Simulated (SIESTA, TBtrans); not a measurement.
# 17 atomic layers of GaAs(001), As-terminated, between Pd(100) leads (relaxed at zero bias, lead layers held): electron transport

A study of how the conductance of 17 atomic layers of GaAs(001), As-terminated, between Pd(100) leads (relaxed at zero bias, lead layers held) changes with the level of theory. The current runs along the third cell vector; the first and last atoms are layers of the leads.

Main program and level: SIESTA 5.4.2 and TBtrans 5.4.2; PBE, numerical atomic orbitals (DZP), PseudoDojo norm-conserving files converted to PSML; other levels are named step by step, in the first sound run; inputs show where later runs differ.

Report form: the programs' logs are mostly left out.

In doubt: a PseudoDojo file used here is known to give poor structures and forces, which bears on pressures, cells, forces and phonons.

**1. The structure**

The cell holds 43 atoms: 26 Pd, 9 As and 8 Ga. Its edges and angles: a = 3.940 Å, b = 3.940 Å, c = 50.856 Å, α = 90.0°, β = 90.0°, γ = 90.0°. Regions: left electrode layer, 8 atoms (8 Pd); scattering region, 27 atoms (10 Pd, 9 As and 8 Ga); right electrode layer, 8 atoms (8 Pd). The structure's axis is c.

**2. Relaxation with the leads held**

The cell was put together by a script, and a conductance hangs on how the channel binds, so the channel relaxes first, in a cell of fixed length. The input lists the atoms that are held; the electrode layers are among them, since they must match the electrode run.

The input, RELAX.fdf:

```
SystemLabel RELAX
NumberOfAtoms 43
NumberOfSpecies 3
%block ChemicalSpeciesLabel
  1 46 Pd
  2 33 As
  3 31 Ga
%endblock ChemicalSpeciesLabel
LatticeConstant 1.0 Ang
%block LatticeVectors
  3.940000 0.000000 0.000000
  0.000000 3.940000 0.000000
  0.000000 0.000000 50.855540
%endblock LatticeVectors
AtomicCoordinatesFormat Ang
%block AtomicCoordinatesAndAtomicSpecies
  0.000000 0.000000 0.985000 1
  1.970000 1.970000 0.985000 1
  1.970000 0.000000 2.955000 1
  0.000000 1.970000 2.955000 1
  0.000000 0.000000 4.925000 1
  1.970000 1.970000 4.925000 1
  1.970000 0.000000 6.895000 1
  0.000000 1.970000 6.895000 1
  0.000000 0.000000 8.865000 1
  1.970000 1.970000 8.865000 1
  1.970000 0.000000 10.835000 1
  0.000000 1.970000 10.835000 1
  0.000000 0.000000 12.622372 2
  1.970000 0.000000 14.099922 3
  1.970000 1.970000 15.577472 2
  0.000000 1.970000 17.055021 3
  0.000000 0.000000 18.532571 2
  1.970000 0.000000 20.010121 3
  1.970000 1.970000 21.487670 2
  0.000000 1.970000 22.965220 3
  0.000000 0.000000 24.442770 2
  1.970000 0.000000 25.920319 3
  1.970000 1.970000 27.397869 2
  0.000000 1.970000 28.875419 3
  0.000000 0.000000 30.352968 2
  1.970000 0.000000 31.830518 3
  1.970000 1.970000 33.308068 2
  0.000000 1.970000 34.785618 3
  0.000000 0.000000 36.263167 2
  1.970000 0.000000 38.050540 1
  0.000000 1.970000 38.050540 1
  0.000000 0.000000 40.020540 1
  1.970000 1.970000 40.020540 1
  1.970000 0.000000 41.990540 1
  0.000000 1.970000 41.990540 1
  0.000000 0.000000 43.960540 1
  1.970000 1.970000 43.960540 1
  1.970000 0.000000 45.930540 1
  0.000000 1.970000 45.930540 1
  0.000000 0.000000 47.900540 1
  1.970000 1.970000 47.900540 1
  1.970000 0.000000 49.870540 1
  0.000000 1.970000 49.870540 1
%endblock AtomicCoordinatesAndAtomicSpecies
XC.Functional GGA
XC.Authors PBE
PAO.BasisSize DZP
PAO.EnergyShift 0.01 Ry
PAO.SplitNorm 0.15
Mesh.Cutoff 200 Ry
ElectronicTemperature 1200 K
Spin non-polarized
MaxSCFIterations 100
SCF.MustConverge false
SCF.DM.Tolerance 0.001
SCF.H.Tolerance 0.01 eV
SCF.Mixer.Method Pulay
SCF.Mixer.Weight 0.1
SCF.Mixer.History 8
WriteMullikenPop 1
%block kgrid.MonkhorstPack
  4 0 0 0.0
  0 4 0 0.0
  0 0 1 0.0
%endblock kgrid.MonkhorstPack
Diag.ParallelOverK true
MD.TypeOfRun Broyden
MD.Steps 14
MD.MaxForceTol 0.1 eV/Ang
MD.MaxDispl 0.15 Ang
Geometry.Must.Converge false
WriteForces true
WriteMDXmol true
%block Geometry.Constraints
  atom [1 -- 8]
  atom [36 -- 43]
%endblock Geometry.Constraints
```

Command:

```sh
OMP_NUM_THREADS=1 mpirun -n 4 siesta RELAX.fdf > relax.out
```

It took 22 min on 4 MPI ranks of Arm Neoverse V1, shared host; peak memory 1.6 GiB.

Relaxation path:

```tsv
step	energy less that of the first step (eV)
1	0.0000
2	-0.1753
3	-0.4681
4	-0.4478
```

The atoms that moved most (Å):

```tsv
atom	dx	dy	dz	length
As13	0.000	0.000	-0.143	0.143
As29	0.000	0.000	0.142	0.142
Pd12	0.000	0.000	0.103	0.103
Pd30	0.000	0.000	-0.103	0.103
Pd9	0.000	0.000	0.029	0.029
Pd32	0.000	0.000	-0.029	0.029
Pd11	0.000	0.000	-0.021	0.021
Pd31	0.000	0.000	0.020	0.020
```

This step gave:

| Quantity | Value |
| --- | --- |
| free energy | -138442.9948 eV |
| Fermi energy | -4.552 eV |
| orbitals | 800 |
| largest force component on a free atom | 0.05883 eV/Å |
| geometry steps | 5 |

The path lists 4 of the run's 5 geometries; the energy of the last one is missing from the table. From the first geometry to the last the energy changes by -0.479 eV.

**3. One principal layer of the lead**

This step: PBE, numerical atomic orbitals (DZP), PseudoDojo norm-conserving files converted to PSML; periodic bulk run (SIESTA 5.4.2).

System of this step: principal layer of the lead. The cell holds 8 atoms: 8 Pd. Cell: a = 3.940 Å, b = 3.940 Å, c = 7.880 Å, α = 90.0°, β = 90.0°, γ = 90.0°. The structure's axis is c.

The half-infinite leads enter through self-energies, which come from the Hamiltonian of one bulk principal layer. This run also gives the lead's Fermi level, to which the junction is matched.

The input, ELEC.fdf:

```
SystemLabel ELEC
NumberOfAtoms 8
NumberOfSpecies 3
%block ChemicalSpeciesLabel
  1 46 Pd
  2 33 As
  3 31 Ga
%endblock ChemicalSpeciesLabel
LatticeConstant 1.0 Ang
%block LatticeVectors
  3.940000 0.000000 0.000000
  0.000000 3.940000 0.000000
  0.000000 0.000000 7.880000
%endblock LatticeVectors
AtomicCoordinatesFormat Ang
%block AtomicCoordinatesAndAtomicSpecies
  0.000000 0.000000 0.985000 1
  1.970000 1.970000 0.985000 1
  1.970000 0.000000 2.955000 1
  0.000000 1.970000 2.955000 1
  0.000000 0.000000 4.925000 1
  1.970000 1.970000 4.925000 1
  1.970000 0.000000 6.895000 1
  0.000000 1.970000 6.895000 1
%endblock AtomicCoordinatesAndAtomicSpecies
XC.Functional GGA
XC.Authors PBE
PAO.BasisSize DZP
PAO.EnergyShift 0.01 Ry
PAO.SplitNorm 0.15
Mesh.Cutoff 300 Ry
ElectronicTemperature 300 K
Spin non-polarized
MaxSCFIterations 200
SCF.MustConverge true
SCF.DM.Tolerance 0.0001
SCF.H.Tolerance 0.001 eV
SCF.Mixer.Method Pulay
SCF.Mixer.Weight 0.05
SCF.Mixer.History 10
WriteMullikenPop 1
%block kgrid.MonkhorstPack
  8 0 0 0.0
  0 8 0 0.0
  0 0 12 0.0
%endblock kgrid.MonkhorstPack
Diag.ParallelOverK true
TS.HS.Save true
TS.DE.Save true
```

Command:

```sh
OMP_NUM_THREADS=1 mpirun -n 4 siesta ELEC.fdf > periodic.lead.out
```

Run time: 33 s. Hardware: 4 MPI ranks; peak memory 0.89 GiB.

Numbers from this step:

```yaml
free_energy: -29486.8948 eV
fermi_energy: -5.536 eV
orbitals: 152
largest_coupling_past_the_next_principal_layer: 0 eV
```

SIESTA lists orbital radii in bohr. The longest on the lead's atoms, 7.50 bohr, is 3.97 Å, so two such orbitals overlap up to 7.94 Å; the nearest atoms of layers two apart are 10.05 Å apart. The projectors of the pseudopotentials let the Hamiltonian reach a little farther than the overlap.

The open system couples each principal layer to its neighbours alone. The stored Hamiltonian has no element past the next layer.

**4. The junction at zero bias, case PBE, DZP, periodic**

This step: PBE, numerical atomic orbitals (DZP), PseudoDojo norm-conserving files converted to PSML; periodic run of the junction (SIESTA 5.4.2).

System of this step: 17 atomic layers of GaAs(001), As-terminated, between Pd(100) leads as built, then relaxed. The cell holds 43 atoms: 26 Pd, 9 As and 8 Ga. Cell: a = 3.940 Å, b = 3.940 Å, c = 50.856 Å, α = 90.0°, β = 90.0°, γ = 90.0°. Regions: left electrode layer, 8 atoms (8 Pd); scattering region, 27 atoms (10 Pd, 9 As and 8 Ga); right electrode layer, 8 atoms (8 Pd). The structure's axis is c.

The junction runs as a periodic cell, and its Hamiltonian is saved for the transmission.

The input, DEV.fdf:

```
SystemLabel DEV
NumberOfAtoms 43
NumberOfSpecies 3
%block ChemicalSpeciesLabel
  1 46 Pd
  2 33 As
  3 31 Ga
%endblock ChemicalSpeciesLabel
LatticeConstant 1.0 Ang
%block LatticeVectors
  3.940000 0.000000 0.000000
  0.000000 3.940000 0.000000
  0.000000 0.000000 50.855540
%endblock LatticeVectors
AtomicCoordinatesFormat Ang
%block AtomicCoordinatesAndAtomicSpecies
  0.000000 0.000000 0.985000 1
  1.970000 1.970000 0.985000 1
  1.970000 0.000000 2.955000 1
  0.000000 1.970000 2.955000 1
  0.000000 0.000000 4.925000 1
  1.970000 1.970000 4.925000 1
  1.970000 0.000000 6.895000 1
  0.000000 1.970000 6.895000 1
  0.000000 0.000000 8.894210 1
  1.970000 1.970000 8.852105 1
  1.970000 0.000000 10.813673 1
  0.000000 1.970000 10.937970 1
  -0.000000 -0.000000 12.479235 2
  1.970000 0.000000 14.113512 3
  1.970000 1.970000 15.585759 2
  -0.000000 1.970000 17.070747 3
  0.000000 0.000000 18.536490 2
  1.970000 -0.000000 20.015099 3
  1.970000 1.970000 21.489060 2
  0.000000 1.970000 22.966864 3
  0.000000 0.000000 24.443767 2
  1.970000 0.000000 25.919736 3
  1.970000 1.970000 27.397528 2
  0.000000 1.970000 28.870452 3
  -0.000000 0.000000 30.348526 2
  1.970000 0.000000 31.814050 3
  1.970000 1.970000 33.298671 2
  -0.000000 1.970000 34.772305 3
  0.000000 -0.000000 36.405358 2
  1.970000 -0.000000 37.947898 1
  0.000000 1.970000 38.070890 1
  0.000000 0.000000 39.991727 1
  1.970000 1.970000 40.034839 1
  1.970000 -0.000000 41.998323 1
  0.000000 1.970000 41.985890 1
  0.000000 0.000000 43.960540 1
  1.970000 1.970000 43.960540 1
  1.970000 0.000000 45.930540 1
  0.000000 1.970000 45.930540 1
  0.000000 0.000000 47.900540 1
  1.970000 1.970000 47.900540 1
  1.970000 0.000000 49.870540 1
  0.000000 1.970000 49.870540 1
%endblock AtomicCoordinatesAndAtomicSpecies
XC.Functional GGA
XC.Authors PBE
PAO.BasisSize DZP
PAO.EnergyShift 0.01 Ry
PAO.SplitNorm 0.15
Mesh.Cutoff 300 Ry
ElectronicTemperature 300 K
Spin non-polarized
MaxSCFIterations 200
SCF.MustConverge true
SCF.DM.Tolerance 0.0001
SCF.H.Tolerance 0.001 eV
SCF.Mixer.Method Pulay
SCF.Mixer.Weight 0.05
SCF.Mixer.History 10
WriteMullikenPop 1
%block kgrid.MonkhorstPack
  8 0 0 0.0
  0 8 0 0.0
  0 0 2 0.0
%endblock kgrid.MonkhorstPack
%block TS.Elecs
  Left
  Right
%endblock TS.Elecs
%block TS.Elec.Left
  HS ELEC.TSHS
  DM-init bulk
  chemical-potential Left
  semi-inf-direction -A3
  electrode-position 1
  bulk true
  Eta 0.0001 eV
  Out-of-core false
  tbt.Out-of-core false
%endblock TS.Elec.Left
%block TS.Elec.Right
  HS ELEC.TSHS
  DM-init bulk
  chemical-potential Right
  semi-inf-direction +A3
  electrode-position end -1
  bulk true
  Eta 0.0001 eV
  Out-of-core false
  tbt.Out-of-core false
%endblock TS.Elec.Right
%block TS.ChemPots
  Left
  Right
%endblock TS.ChemPots
%block TS.ChemPot.Left
  mu V/2
  contour.eq
    begin
      C-Left
      T-Left
    end
%endblock TS.ChemPot.Left
%block TS.Contour.C-Left
  part circle
  from -110.0 eV + V/2 to -10 kT + V/2
  points 40
  method g-legendre
%endblock TS.Contour.C-Left
%block TS.Contour.T-Left
  part tail
  from prev to inf
  points 10
  method g-fermi
%endblock TS.Contour.T-Left
%block TS.ChemPot.Right
  mu -V/2
  contour.eq
    begin
      C-Right
      T-Right
    end
%endblock TS.ChemPot.Right
%block TS.Contour.C-Right
  part circle
  from -110.0 eV - V/2 to -10 kT - V/2
  points 40
  method g-legendre
%endblock TS.Contour.C-Right
%block TS.Contour.T-Right
  part tail
  from prev to inf
  points 10
  method g-fermi
%endblock TS.Contour.T-Right
TS.Elecs.Neglect.Principal true
TS.Contours.Eq.Pole 2.5 eV
%block TS.Contours.nEq
  neq
%endblock TS.Contours.nEq
%block TS.Contour.nEq.neq
  part line
  from -|V|/2 - 5 kT to |V|/2 + 5 kT
  delta 0.02 eV
  method mid-rule
%endblock TS.Contour.nEq.neq
Diag.ParallelOverK true
SaveElectrostaticPotential true
DM.UseSaveDM true
SolutionMethod diagon
TS.HS.Save true
```

Command:

```sh
OMP_NUM_THREADS=1 mpirun -n 4 siesta DEV.fdf > periodic.scf0.out
```

Wall time 33 min (4 MPI ranks); peak memory 2 GiB.

Numbers from this step:

| Quantity | Value |
| --- | --- |
| free energy | -138442.3691 eV |
| Fermi energy | -4.590 eV |
| orbitals | 800 |
| lead step | 0.01210 eV |

This run is periodic; the leads' self-energies come in only at the next step. Counted from each run's Fermi level, the end layer's on-site energies lie 0.012 eV from those of the bulk electrode, a small step on average.

**5. T(E) at 0 V, case PBE, DZP, periodic**

This step: PBE, numerical atomic orbitals (DZP), PseudoDojo norm-conserving files converted to PSML; Hamiltonian of the periodic cell between leads' self-energies (TBtrans 5.4.2).

With the Hamiltonian fixed, the transmission follows on an energy grid along the real axis; no further self-consistency is needed.

The input, TBT.fdf:

```
TS.Voltage 0 eV
TBT.HS DEV.TSHS
%block TBT.k
  14 0 0 0.0
  0 14 0 0.0
  0 0 1 0.0
%endblock TBT.k
%block TBT.Contour.line
  from -1.02 eV to 1.02 eV
  delta 0.04 eV
  method mid-rule
%endblock TBT.Contour.line
TBT.T.Bulk true
TBT.DOS.Gf true
TBT.T.Eig 0
TBT.Elecs.Eta 0.0001 eV
%include DEV.fdf
```

Command:

```sh
OMP_NUM_THREADS=1 mpirun -n 4 tbtrans TBT.fdf > periodic.tbt0.out
```

Wall time 9.3 min (4 MPI ranks); peak memory 0.26 GiB.

Numbers from this step:

- transmission at the Fermi level: 0.008747
- open channels of the lead: 3.163
- conductance: 0.007477 G₀
- conductance per area: 3.73e12 S/m²

One spin. The transmission by energy, zero at the Fermi level:

```tsv
energy (eV)	transmission
-1.000	0.161
-0.920	0.122
-0.800	0.0392
-0.720	0.0204
-0.600	0.0168
-0.560	0.0404
-0.520	0.0237
-0.440	0.00752
-0.320	0.00760
-0.240	0.00626
-0.160	0.00710
-0.040	0.00645
0.000	0.00875
0.040	0.00662
0.160	0.00906
0.200	0.0222
0.240	0.00428
0.320	0.00529
0.440	0.00812
0.520	0.0115
0.600	0.0186
0.720	0.0421
0.800	0.0519
0.920	0.0912
1.000	0.104
```

At the mean Fermi level; k in fractions of b1, b2. Transmission by k, the first 40 of 100 rows:

```tsv
k1	k2	weight	t
-0.4286	0	0.0102	0.02323
-0.3571	0	0.0102	0.006936
-0.2857	0	0.0102	0.00948
-0.2143	0	0.0102	0.00289
-0.1429	0	0.0102	0.01628
-0.07143	0	0.0102	0.06492
0	0	0.005102	0.4298
0.5	0	0.005102	0.01344
-0.4286	0.07143	0.0102	0.008322
-0.3571	0.07143	0.0102	0.002554
-0.2857	0.07143	0.0102	0.007001
-0.2143	0.07143	0.0102	0.002284
-0.1429	0.07143	0.0102	0.1078
-0.07143	0.07143	0.0102	0.02114
0	0.07143	0.0102	0.05706
0.07143	0.07143	0.0102	0.02114
0.1429	0.07143	0.0102	0.1078
0.2143	0.07143	0.0102	0.002284
0.2857	0.07143	0.0102	0.007001
0.3571	0.07143	0.0102	0.002554
0.4286	0.07143	0.0102	0.008322
0.5	0.07143	0.0102	0.004039
-0.4286	0.1429	0.0102	3.98e-5
-0.3571	0.1429	0.0102	1.26e-4
-0.2857	0.1429	0.0102	7.01e-5
-0.2143	0.1429	0.0102	0.001254
-0.1429	0.1429	0.0102	6.93e-4
-0.07143	0.1429	0.0102	0.01726
0	0.1429	0.0102	0.01624
0.07143	0.1429	0.0102	0.01726
0.1429	0.1429	0.0102	6.93e-4
0.2143	0.1429	0.0102	0.001254
0.2857	0.1429	0.0102	7.01e-5
0.3571	0.1429	0.0102	1.26e-4
0.4286	0.1429	0.0102	3.98e-5
0.5	0.1429	0.0102	1.91e-5
-0.4286	0.2143	0.0102	9.97e-7
-0.3571	0.2143	0.0102	4.64e-7
-0.2857	0.2143	0.0102	9.63e-6
-0.2143	0.2143	0.0102	5.36e-5
```

Mulliken DOS an atom, one spin over height of the atomic layer and energy from the Fermi level.

Ten even steps from '0' (0.00 states/eV) to '9' (2.62 states/eV), each cell a mean:
```
1000000000000000000000
1000000000000000000000
1000000000000000000000
1000000000000000000000
1000000000000000000000
2000000000000000000000
1000000000000000000000
9000000000000000000000
1000000000000000000111
2100000000000000000112
3100000000000000000123
5100000000000000000235
8200000000000000000246
8200000000000000000245
7200000000000000000245
8200000000000000000244
9200000000000000000243
9200000000000000000243
7200000000000000000243
6200000000000000000243
6200000000000000000233
7200000000000000000233
```
Columns: height of the atomic layer (Å) from 8.87 to 42.0 (not evenly spaced); rows upwards: energy from the Fermi level (eV) from -1 to 1.

One spin. Table of open channels of the lead by energy, zero at the Fermi level:

```tsv
energy (eV)	open channels of the lead
-1.000	4.45
-0.920	4.53
-0.800	4.30
-0.720	4.36
-0.600	4.65
-0.520	4.45
-0.440	4.55
-0.320	4.73
-0.240	4.61
-0.160	4.95
-0.040	3.65
0.000	3.16
0.040	2.69
0.160	1.98
0.240	1.47
0.320	1.19
0.440	1.31
0.520	1.31
0.600	1.29
0.720	1.33
0.800	1.33
0.920	1.45
1.000	1.45
```

One spin; device region. The density of states, device by energy, zero at the Fermi level; read off at these points:

energy (eV), density of states, device (states/eV) and a bar from the least value:
```
   -1.000       11.9 ######################
   -0.960       12.0 #######################
   -0.880       10.5 ###################
   -0.840       10.7 ####################
   -0.800       13.1 #########################
   -0.720       10.9 ####################
   -0.680       10.9 ####################
   -0.640       13.1 #########################
   -0.560       11.7 ######################
   -0.520       12.4 ########################
   -0.480       13.3 ##########################
   -0.440       12.6 ########################
   -0.400       11.9 #######################
   -0.360       12.1 #######################
   -0.280       14.3 ############################
   -0.240       13.3 ##########################
   -0.200       14.1 ############################
   -0.160       15.1 ##############################
   -0.120       13.3 ##########################
   -0.080       12.3 #######################
   -0.040        9.8 ##################
    0.000        9.3 ################
    0.040        8.1 ##############
    0.080        7.2 ###########
    0.120        5.7 ########
    0.200        6.7 ##########
    0.240        3.1 ##
    0.280        3.1 ##
    0.320       13.1 #########################
    0.360        2.8 #
    0.400        2.4 
    0.440        2.6 #
    0.520        3.1 ##
    0.560        3.6 ###
    0.640        2.9 #
    0.680        2.3 
    0.720        2.4 
    0.800        2.5 
    0.840        2.4 
    0.880        3.3 ##
    0.960        2.6 #
    1.000        2.7 #
```

The conductance is 0.00748 G0. That is a thermal mean; T at the Fermi level itself gives 0.00875 G0, and T(E) is not smooth near it. The layers next to the electrodes carry up to 3.2 times the density of states of their neighbours, as a mean over the energy window, which a clean join to the bulk electrodes would not give, so these densities of states aren't the junction's own. In two junctions of this kind that were run again with their own Hamiltonian in the electrode layers, the excess vanished and the conductance moved by 4 and 5 % (one of them with a smaller broadening too); single k-points can move more. By hand: With G0 = 2e²/h = 77.48 µS, G = 0.00748 × 77.48 µS = 0.579 µS, a resistance of 1.73 MΩ a cell. Per area that is a resistance of 0.268 Ω µm². The largest transmission lies at normal incidence, 0.43.

[end of part 1 of 2]

[Logs are printed without paths, hosts, clocks, repeated set-up lines and the standing remarks that a program may print on its own settings, such as how far it seeks lower states.]

[Hosts, paths, dates, database ids (printed as entryN), source tags and the programs' standing remarks are cut or masked in the printed files.]
